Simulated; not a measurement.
# I(V) of V(100) / 4.5 Å / 1 layer W(100) / 4.5 Å / V(100)

Does scattering inside the middle film matter for V(100) / 4.5 Å / 1 layer W(100) / 4.5 Å / V(100)?

Main program and level: unnamed code; plane-wave DFT, PBE, PAW files; density and current solved under bias between two reservoirs (Landauer), atoms on ideal sites; PAW set soft_1.

**1. Set-up**

The cell holds 33 atoms: 32 V and 1 W. Its edges and angles: a = 3.026 Å, b = 3.026 Å, c = 68.390 Å, α = 90.0°, β = 90.0°, γ = 90.0°. It derives from V and W. Regions: left lead, 16 atoms (16 V); right lead, 16 atoms (16 V); film, 1 atom (1 W). Vacuum lies along c.

**2. With a voltage probe of 100 meV**

The density is solved on a 6×6 mesh with one point along the slab's normal, since vacuum closes the cell; the transmission takes a finer 12×12 mesh, because tunnelling weighs small parts of the zone. The current is taken at 300 K, and the energy step of 0.036 eV resolves that Fermi function; the density is filled with the wider smearing of 0.1 eV, which the coarser mesh needs. The outer part of each lead acts as a reservoir. The middle film gets a voltage probe: a level width of 0.1 eV and a Fermi level of its own, at which no net current enters it.

File input.yaml:

```yaml
crystal:
  lattice:
    - [3.026, 0.0, 0.0]
    - [0.0, 3.026, 0.0]
    - [0.0, 0.0, 68.39]
  atoms:
    - { symbol: V, position: [0.0, 0.0, 0.1023541453] }
    - { symbol: V, position: [0.5, 0.5, 0.1244772628] }
    - { symbol: V, position: [0.0, 0.0, 0.1466003802] }
    - { symbol: V, position: [0.5, 0.5, 0.1687234976] }
    - { symbol: V, position: [0.0, 0.0, 0.190846615] }
    - { symbol: V, position: [0.5, 0.5, 0.2129697324] }
    - { symbol: V, position: [0.0, 0.0, 0.2350928498] }
    - { symbol: V, position: [0.5, 0.5, 0.2572159672] }
    - { symbol: V, position: [0.0, 0.0, 0.2793390847] }
    - { symbol: V, position: [0.5, 0.5, 0.3014622021] }
    - { symbol: V, position: [0.0, 0.0, 0.3235853195] }
    - { symbol: V, position: [0.5, 0.5, 0.3457084369] }
    - { symbol: V, position: [0.0, 0.0, 0.3678315543] }
    - { symbol: V, position: [0.5, 0.5, 0.3899546717] }
    - { symbol: V, position: [0.0, 0.0, 0.4120777892] }
    - { symbol: V, position: [0.5, 0.5, 0.4342009066] }
    - { symbol: W, position: [0.0, 0.0, 0.5] }
    - { symbol: V, position: [0.5, 0.5, 0.5657990934] }
    - { symbol: V, position: [0.0, 0.0, 0.5879222108] }
    - { symbol: V, position: [0.5, 0.5, 0.6100453283] }
    - { symbol: V, position: [0.0, 0.0, 0.6321684457] }
    - { symbol: V, position: [0.5, 0.5, 0.6542915631] }
    - { symbol: V, position: [0.0, 0.0, 0.6764146805] }
    - { symbol: V, position: [0.5, 0.5, 0.6985377979] }
    - { symbol: V, position: [0.0, 0.0, 0.7206609153] }
    - { symbol: V, position: [0.5, 0.5, 0.7427840328] }
    - { symbol: V, position: [0.0, 0.0, 0.7649071502] }
    - { symbol: V, position: [0.5, 0.5, 0.7870302676] }
    - { symbol: V, position: [0.0, 0.0, 0.809153385] }
    - { symbol: V, position: [0.5, 0.5, 0.8312765024] }
    - { symbol: V, position: [0.0, 0.0, 0.8533996198] }
    - { symbol: V, position: [0.5, 0.5, 0.8755227372] }
    - { symbol: V, position: [0.0, 0.0, 0.8976458547] }
kpoints:
  mp_grid: { grid: [6, 6, 1] }
hamiltonian:
  xc: pbe
  pseudopotentials: { kind: paw, paw: { folder: soft_1 } }
scf:
  occupations: { method: fermi_dirac, width: 0.1 }
  max_iter: 80
output:
  current_voltage:
    leads: [[7, 9], [24, 26]]
    bias: [0.5]
    kmesh: [12, 12]
    de: 0.036
    electrode_ends: [15, 17]
    voltage_probe: { sites: [16, 16], broadening: 0.1 }
  write_potential: true
  write_density: true
  volumetric_format: npy
```

Started as:

```
$ dft run input.yaml --threads 4 --pin off --max-ram 15360MiB --backend cpu --events-out ev --progress --plain --runs-dir out
```

Numbers of over 12 decimals in the logs are rounded to 6 here.

The program printed:

```text
Engine: dft, aarch64-unknown-linux-gnu
Pseudopotentials: kind: paw
Pseudopotential: V, paw, valence charge 13, recommended cutoff 420 eV (normal), soft_1/V.paw
Pseudopotential: W, paw, valence charge 14, recommended cutoff 420 eV (normal), soft_1/W.paw
Functional definition: PBE
  parameter kappa = 0.804
  parameter beta = 0.066725
  exchange = pbe_x(kappa = kappa, mu = beta*pi^2/3)
  correlation = pbe_c(beta = beta)
Crystal: 33 atoms, lattice volume = 626.225 Å³
Basis set: ecut = 420 eV, 12085 PW (Γ)
Bands: 258, of which v1, the nominal top of the filled ones, is band 215 counted from 1 (214 counted from 0)
Symmetry: 16 space group operations
Space group: P4/mmm (ITA 123), of the structure as read, at distance tolerance 8.6e-5 Å
k-points: 10 of 36
Non-local potential: V, projectors of the file, l = 0: 3, l = 1: 2, l = 2: 3, l = 3: 1
Non-local potential: W, projectors of the file, l = 0: 3, l = 1: 2, l = 2: 2, l = 3: 1
PAW form: soft (Blöchl's): semilocal exchange-correlation on the pseudo side does not see the compensation charge
PAW one-centre angular grid: V, 590 points (default); XC on 64 Gauss nodes
PAW one-centre angular grid: W, 590 points (default); XC on 64 Gauss nodes
Initial wavefunctions: pseudopotential atomic-orbital guess
Functional: x = pbe(κ = 0.804, μ = 0.219515), c = pbe(β = 0.066725)
SCF iter   1: F=—  HF=-103615.211382 eV  |F-HF|=—  |Δ(HF+E_count)|=         —  Δρ=1.15e-1  dr2=4.36e3  ethr=3.10e-3  ⟨swp⟩=8.3  Hψ=10520  notcnv=0
preconditioner: auto → LDOS  [metal: Δε(μ)=0.051 eV  Ē_g=3.498 eV  σ=0.100 eV  W_gap=0.13  n_scr=186 (ndim 8)  ℏωp=19.1 eV  f_vac=0.194  D(μ)=30.14/eV (n_scr^D=272)  β→1.0]
SCF iter   2: F=—  HF=-103720.600913 eV  |F-HF|=—  |Δ(HF+E_count)|=    1.05e2  Δρ=2.96e-1  dr2=1.55e4  ethr=3.10e-3  ⟨swp⟩=23.8  Hψ=45816  notcnv=0  defer=10  recentre
SCF iter   3: F=—  HF=-103580.449837 eV  |F-HF|=—  |Δ(HF+E_count)|=    1.40e2  Δρ=8.01e-2  dr2=5.95e2  ethr=3.10e-3  ⟨swp⟩=20.5  Hψ=19495  notcnv=0  defer=29
SCF iter   4: F=—  HF=-103576.096898 eV  |F-HF|=—  |Δ(HF+E_count)|=    4.35e0  Δρ=5.41e-2  dr2=3.49e2  ethr=3.10e-3  ⟨swp⟩=6.9  Hψ=7793  notcnv=0  defer=19
SCF iter   5: F=—  HF=-103573.485543 eV  |F-HF|=—  |Δ(HF+E_count)|=    2.61e0  Δρ=1.92e-2  dr2=6.22e0  ethr=3.10e-3  ⟨swp⟩=9.3  Hψ=8647  notcnv=0  defer=6
SCF iter   6: F=—  HF=-103573.162745 eV  |F-HF|=—  |Δ(HF+E_count)|=   3.23e-1  Δρ=6.62e-3  dr2=1.04e1  ethr=1.45e-3  ⟨swp⟩=6.1  Hψ=7285  notcnv=0  defer=22
SCF iter   7: F=—  HF=-103573.107277 eV  |F-HF|=—  |Δ(HF+E_count)|=   5.55e-2  Δρ=3.74e-3  dr2=1.91e0  ethr=1.45e-3  ⟨swp⟩=2.7  Hψ=3067  notcnv=0  defer=4
SCF iter   8: F=—  HF=-103573.094617 eV  |F-HF|=—  |Δ(HF+E_count)|=   1.27e-2  Δρ=7.62e-4  dr2=1.03e-1  ethr=4.43e-4  ⟨swp⟩=4.1  Hψ=4213  notcnv=0  defer=7
SCF iter   9: F=—  HF=-103573.093654 eV  |F-HF|=—  |Δ(HF+E_count)|=   9.63e-4  Δρ=3.76e-4  dr2=3.16e-3  ethr=2.40e-5  ⟨swp⟩=2.3  Hψ=3454  notcnv=0  defer=2
SCF iter  10: F=—  HF=-103573.093703 eV  |F-HF|=—  |Δ(HF+E_count)|=   4.96e-5  Δρ=2.16e-4  dr2=3.69e-3  ethr=7.34e-7  ⟨swp⟩=3.4  Hψ=4203  notcnv=0  defer=5
SCF iter  11: F=—  HF=-103573.093705 eV  |F-HF|=—  |Δ(HF+E_count)|=   1.45e-6  Δρ=5.99e-5  dr2=2.39e-4  ethr=7.34e-7  ⟨swp⟩=2.1  Hψ=2658  notcnv=0  defer=2
SCF iter  12: F=—  HF=-103573.093717 eV  |F-HF|=—  |Δ(HF+E_count)|=   1.19e-5  Δρ=2.39e-5  dr2=2.64e-5  ethr=5.57e-8  ⟨swp⟩=2.3  Hψ=3638  notcnv=0
SCF iter  13: F=—  HF=-103573.094041 eV  |F-HF|=—  |Δ(HF+E_count)|=   3.24e-4  Δρ=8.94e-6  dr2=1.90e-6  ethr=6.14e-9  ⟨swp⟩=2.8  Hψ=3561  notcnv=0
SCF iter  14: F=—  HF=-103573.094041 eV  |F-HF|=—  |Δ(HF+E_count)|=   1.24e-8  Δρ=4.47e-6  dr2=7.71e-7  ethr=4.42e-10  ⟨swp⟩=2.9  Hψ=4036  notcnv=0
SCF iter  15: F=-103573.094041 eV  HF=-103573.094041 eV  |F-HF|=8.28e-8  |Δ(HF+E_count)|=   9.65e-9  Δρ=1.30e-6  dr2=9.47e-8  ethr=2.33e-11  ⟨swp⟩=37.5  Hψ=15623  notcnv=0
SCF 1 converged in 15 iterations: F = -103573.094041 eV  dr2 = 9.47e-8
  greatest PAW one-centre occupation: 1.000 electrons in one spin orbital (limit 2), on the V atom at site 18 (counted from 0), in its partial waves of l = 0
bias +0 V, iteration  1: dr2 2.47e-1 eV, mean Fermi level 11.0072 eV
bias +0 V, iteration  2: dr2 2.06e-3 eV, mean Fermi level 11.0084 eV
bias +0 V, iteration  3: dr2 5.26e-4 eV, mean Fermi level 11.0072 eV
bias +0 V, iteration  4: dr2 5.77e-5 eV, mean Fermi level 11.0078 eV
bias +0 V, iteration  5: dr2 9.67e-5 eV, mean Fermi level 11.0077 eV
bias +0 V, iteration  6: dr2 3.21e-5 eV, mean Fermi level 11.0078 eV
bias +0 V, iteration  7: dr2 2.70e-6 eV, mean Fermi level 11.0078 eV
bias +0 V, iteration  8: dr2 1.84e-8 eV, mean Fermi level 11.0078 eV
transmission: 99 of 980 steps passed
transmission: 198 of 980 steps passed
[...]
transmission: 980 of 980 steps passed
bias +0.5 V, iteration  1: dr2 3.65e3 eV, mean Fermi level 11.0307 eV
bias +0.5 V, iteration  2: dr2 8.54e2 eV, mean Fermi level 11.0183 eV
bias +0.5 V, iteration  3: dr2 1.16e2 eV, mean Fermi level 11.0031 eV
bias +0.5 V, iteration  4: dr2 4.31e-1 eV, mean Fermi level 11.0076 eV
bias +0.5 V, iteration  5: dr2 1.85e-2 eV, mean Fermi level 11.0085 eV
bias +0.5 V, iteration  6: dr2 1.27e-3 eV, mean Fermi level 11.0088 eV
bias +0.5 V, iteration  7: dr2 9.39e-4 eV, mean Fermi level 11.0087 eV
bias +0.5 V, iteration  8: dr2 1.05e-4 eV, mean Fermi level 11.0087 eV
bias +0.5 V, iteration  9: dr2 7.68e-6 eV, mean Fermi level 11.0087 eV
bias +0.5 V, iteration 10: dr2 1.19e-6 eV, mean Fermi level 11.0086 eV
bias +0.5 V, iteration 11: dr2 1.17e-7 eV, mean Fermi level 11.0086 eV
bias +0.5 V, iteration 12: dr2 2.97e-8 eV, mean Fermi level 11.0086 eV
transmission: 98 of 980 steps passed
transmission: 196 of 980 steps passed
[...]
transmission: 980 of 980 steps passed
bias +0.5 V, iteration  1: dr2 6.03e-2 eV, mean Fermi level 11.0077 eV
bias +0.5 V, iteration  2: dr2 3.62e-3 eV, mean Fermi level 11.0076 eV
bias +0.5 V, iteration  3: dr2 5.58e-5 eV, mean Fermi level 11.0076 eV
bias +0.5 V, iteration  4: dr2 2.76e-6 eV, mean Fermi level 11.0076 eV
bias +0.5 V, iteration  5: dr2 7.10e-7 eV, mean Fermi level 11.0076 eV
bias +0.5 V, iteration  6: dr2 2.23e-7 eV, mean Fermi level 11.0076 eV
bias +0.5 V, iteration  7: dr2 5.21e-8 eV, mean Fermi level 11.0076 eV
transmission: 98 of 980 steps passed
transmission: 196 of 980 steps passed
[...]
transmission: 980 of 980 steps passed
bias +0.5 V, iteration  1: dr2 1.62e-2 eV, mean Fermi level 11.0080 eV
bias +0.5 V, iteration  2: dr2 1.18e-3 eV, mean Fermi level 11.0081 eV
bias +0.5 V, iteration  3: dr2 1.15e-4 eV, mean Fermi level 11.0081 eV
bias +0.5 V, iteration  4: dr2 4.43e-6 eV, mean Fermi level 11.0081 eV
bias +0.5 V, iteration  5: dr2 4.56e-7 eV, mean Fermi level 11.0081 eV
bias +0.5 V, iteration  6: dr2 4.53e-7 eV, mean Fermi level 11.0081 eV
bias +0.5 V, iteration  7: dr2 4.52e-8 eV, mean Fermi level 11.0081 eV
transmission: 98 of 980 steps passed
transmission: 196 of 980 steps passed
[...]
transmission: 980 of 980 steps passed
WARN: The output density's exchange-correlation potential varies sharply where the density is thin. Do not read a vacuum level from v_tot or v_xc, or from such a field of the output density. On a cell that repeats whose density bears no net charge and no dipole along the vacuum's axis use v_es (v_loc + v_h of the components); under efield.dipole_correction with no amplitude use v_es + v_field, which holds any externa [...]
SCF converged after 15 iterations
Free energy (F): -103573.094041 eV
Harris-Foulkes:  -103573.094041 eV  (|F-HF|=8.28e-8)
Internal energy: -103571.176599 eV  (E = F + TS)
E sigma→0 (E₀):  -103572.135320 eV
Entropy (-TS):   -1.917442 eV (-58.104 meV/atom)
Fermi energy:    11.003991 eV
--- Per-component energies (eV) ---
  E_band       = -7188.758275
  E_kinetic    = 9831.286674
  E_local      = -542462.226821  (includes V_loc(G=0)·N_el)
  E_nonlocal   = 2578.639396
  E_hartree    = 267326.267956
  E_xc         = -3926.268262
  E_vxc        = -4857.718935  (∫ρ·V_xc dr)
  E_paw        = -44579.870887  (= ΣΔE_a)
  E_vpaw       = -6931.469527  (= ΣTr[D̂ρ^β])
  E_aug_tail   = 0.032554  (compensation charges beyond the density's cutoff)
  E_ewald      = 207660.962791
  E_smearing   = -1.917442  (= −TS)
  E_closure    = 0.000000  (closes the sum)
  Σ components = -103573.094041   (vs F -103573.094041, Δ=0.00e0)
--- Band table (eV; the first three rows and the last of 10) ---
  k-point 0: bands = [... 211 lower, 11.4072, 11.4200, 11.4200, 11.4200, 11.4200, 11.4471, 11.4471, 11.5203, ... 39 higher]
  k-point 1: bands = [... 211 lower, 11.1732, 11.2240, 11.2561, 11.2857, 11.2971, 11.3190, 11.3191, 11.3494, ... 39 higher]
  k-point 2: bands = [... 211 lower, 11.0895, 11.0902, 11.1975, 11.2021, 11.2249, 11.2249, 11.2276, 11.2276, ... 39 higher]
  k-point 9: bands = [... 211 lower, 10.8996, 10.8996, 10.9009, 10.9009, 11.3268, 11.3268, 11.3278, 11.3278, ... 39 higher]
--- Current–voltage curve ---
  leads      : [7, 9] from 7.00 to 29.70 and [24, 26] from 38.69 to 61.39 Å, reservoirs outside 21.44 and 46.95
  electrodes : end at 29.70 and 38.69 Å
  density    : 514 bands, filled at a thermal energy of 1.000e-1 eV; current at 300 K
  bias (V)   current (A)   every other point   every other energy   edges, levels   drop (V)   electrons moved   misfit (meV)   iterations
        +0      0.0000e0            0.0000e0             0.0000e0        0.0000e0     +0.000            0.00e0           36.1   8
      +0.5     5.8823e-6           4.0915e-6            5.8932e-6       1.5668e-7     +0.471           1.08e-3           39.8   26
  At 0 V the conductance is 1.3970e-5 S, 1.5256e14 S/m².
```

Elapsed: 30 min, on 4 threads of Arm Neoverse V1, shared host; peak memory 8.7 GiB; 1.8 h of CPU time.

The column dr2 measures how far the density is from self-consistency, as an energy; F and HF (Harris–Foulkes) agree once it is small.

This run has no spin polarisation, although V can carry a moment.

This step gave:

- free energy: -103573.0940 eV
- energy at zero smearing: -103572.1353 eV
- Fermi energy: 11.00 eV
- conductance at 0 V: 1.53e14 S/m²
- conductance at 0 V per cell: 0.1803 G₀
- current at 0.5 V: 5.88e-6 A
- voltage drop at 0.5 V: 0.4709 V
- cell area: 9.157 Å²
- I/V at the lowest positive bias, per cell: 0.1518 G₀

Cell area 9.157 Å². The current through one cell, I by bias:

```
bias (V)  current through one cell, I (μA)
   0.000                                 0
   0.500                              5.88
```

Curves for up to five of the biases; the window between the two Fermi levels is ±V/2. Table of transmission per spin, zone mean by energy, zero at the mean Fermi level; read off at these points:

```
energy (eV)     0 V   0.5 V
     -0.540       -  0.0500
     -0.504       -  0.0489
     -0.468       -  0.0609
     -0.432       -  0.0677
     -0.396       -  0.0667
     -0.360       -  0.0461
     -0.324       -  0.0452
     -0.288  0.0638  0.0427
     -0.252  0.0752  0.0454
     -0.216  0.0854  0.0509
     -0.180  0.0855  0.0465
     -0.144   0.111  0.0458
     -0.108   0.109  0.0337
     -0.072   0.104  0.0512
     -0.036  0.0999  0.0540
      0.000  0.0989  0.0851
      0.036  0.0969   0.103
      0.072   0.108   0.126
      0.108   0.103  0.0866
      0.144  0.0997  0.0641
      0.180   0.108  0.0657
      0.216   0.127  0.0651
      0.252   0.161  0.0572
      0.288   0.133  0.0474
      0.324       -  0.0484
      0.360       -  0.0456
      0.396       -  0.0445
      0.432       -  0.0500
      0.468       -  0.0518
      0.504       -  0.0631
      0.540       -  0.0361
```

Open channels of the leads at 0 V, zone mean against energy, zero at the Fermi level:

```
energy (eV)  channels left  channels right
     -0.288           2.66            2.66
     -0.252           2.88            2.88
     -0.216           2.97            2.97
     -0.180           2.97            2.97
     -0.144           2.97            2.97
     -0.108           2.69            2.69
     -0.072           2.52            2.52
     -0.036           2.47            2.47
      0.000           2.41            2.41
      0.036           2.35            2.35
      0.072           2.35            2.35
      0.108           2.27            2.27
      0.144           2.27            2.27
      0.180           2.19            2.19
      0.216           1.94            1.94
      0.252           1.88            1.88
      0.288           1.69            1.69
```

The Hartree potential energy less that at 0 V, planar mean, 0.5 V by z:

```
z (Å)  Hartree potential energy less that at 0 V, planar mean, 0.5 V (eV)
  2.5                                                               0.133
  5.0                                                               0.246
  7.5                                                               0.250
 10.0                                                               0.250
 12.5                                                               0.250
 15.0                                                               0.246
 17.5                                                               0.238
 20.0                                                               0.238
 22.5                                                               0.236
 25.0                                                               0.241
 27.5                                                               0.222
 30.0                                                               0.193
 32.5                                                              0.0506
 35.0                                                             -0.0141
 37.5                                                              -0.100
 40.0                                                              -0.219
 42.5                                                              -0.235
 45.0                                                              -0.235
 47.5                                                              -0.240
 50.0                                                              -0.243
 52.5                                                              -0.247
 55.0                                                              -0.249
 57.5                                                              -0.249
 60.0                                                              -0.250
 62.5                                                              -0.257
 65.0                                                              -0.176
 67.5                                                             -0.0456
```

The biased cycles converged, and the potential of a lead differs from one period to the next by at most 40 meV, within some hundredths of an eV as wanted.

By hand: at 0.5 V the transmission averages 0.0675 per spin between −V/2 and V/2, so I ≈ G0 T V = 7.748×10⁻⁵ S × 0.0675 × 0.5 V = 2.6e-6 A, against 5.9e-6 A from the program's sum. The listed transmission is the coherent part alone; the rest of the current passes by way of the voltage probe.

[end of part 1 of 2]

[Logs are printed without paths, hosts, clocks, repeated set-up lines and the standing remarks that a program may print on its own settings, such as how far it seeks lower states.]

[Hosts, paths, dates, database ids (printed as entryN), source tags and the programs' standing remarks are cut or masked in the printed files.]
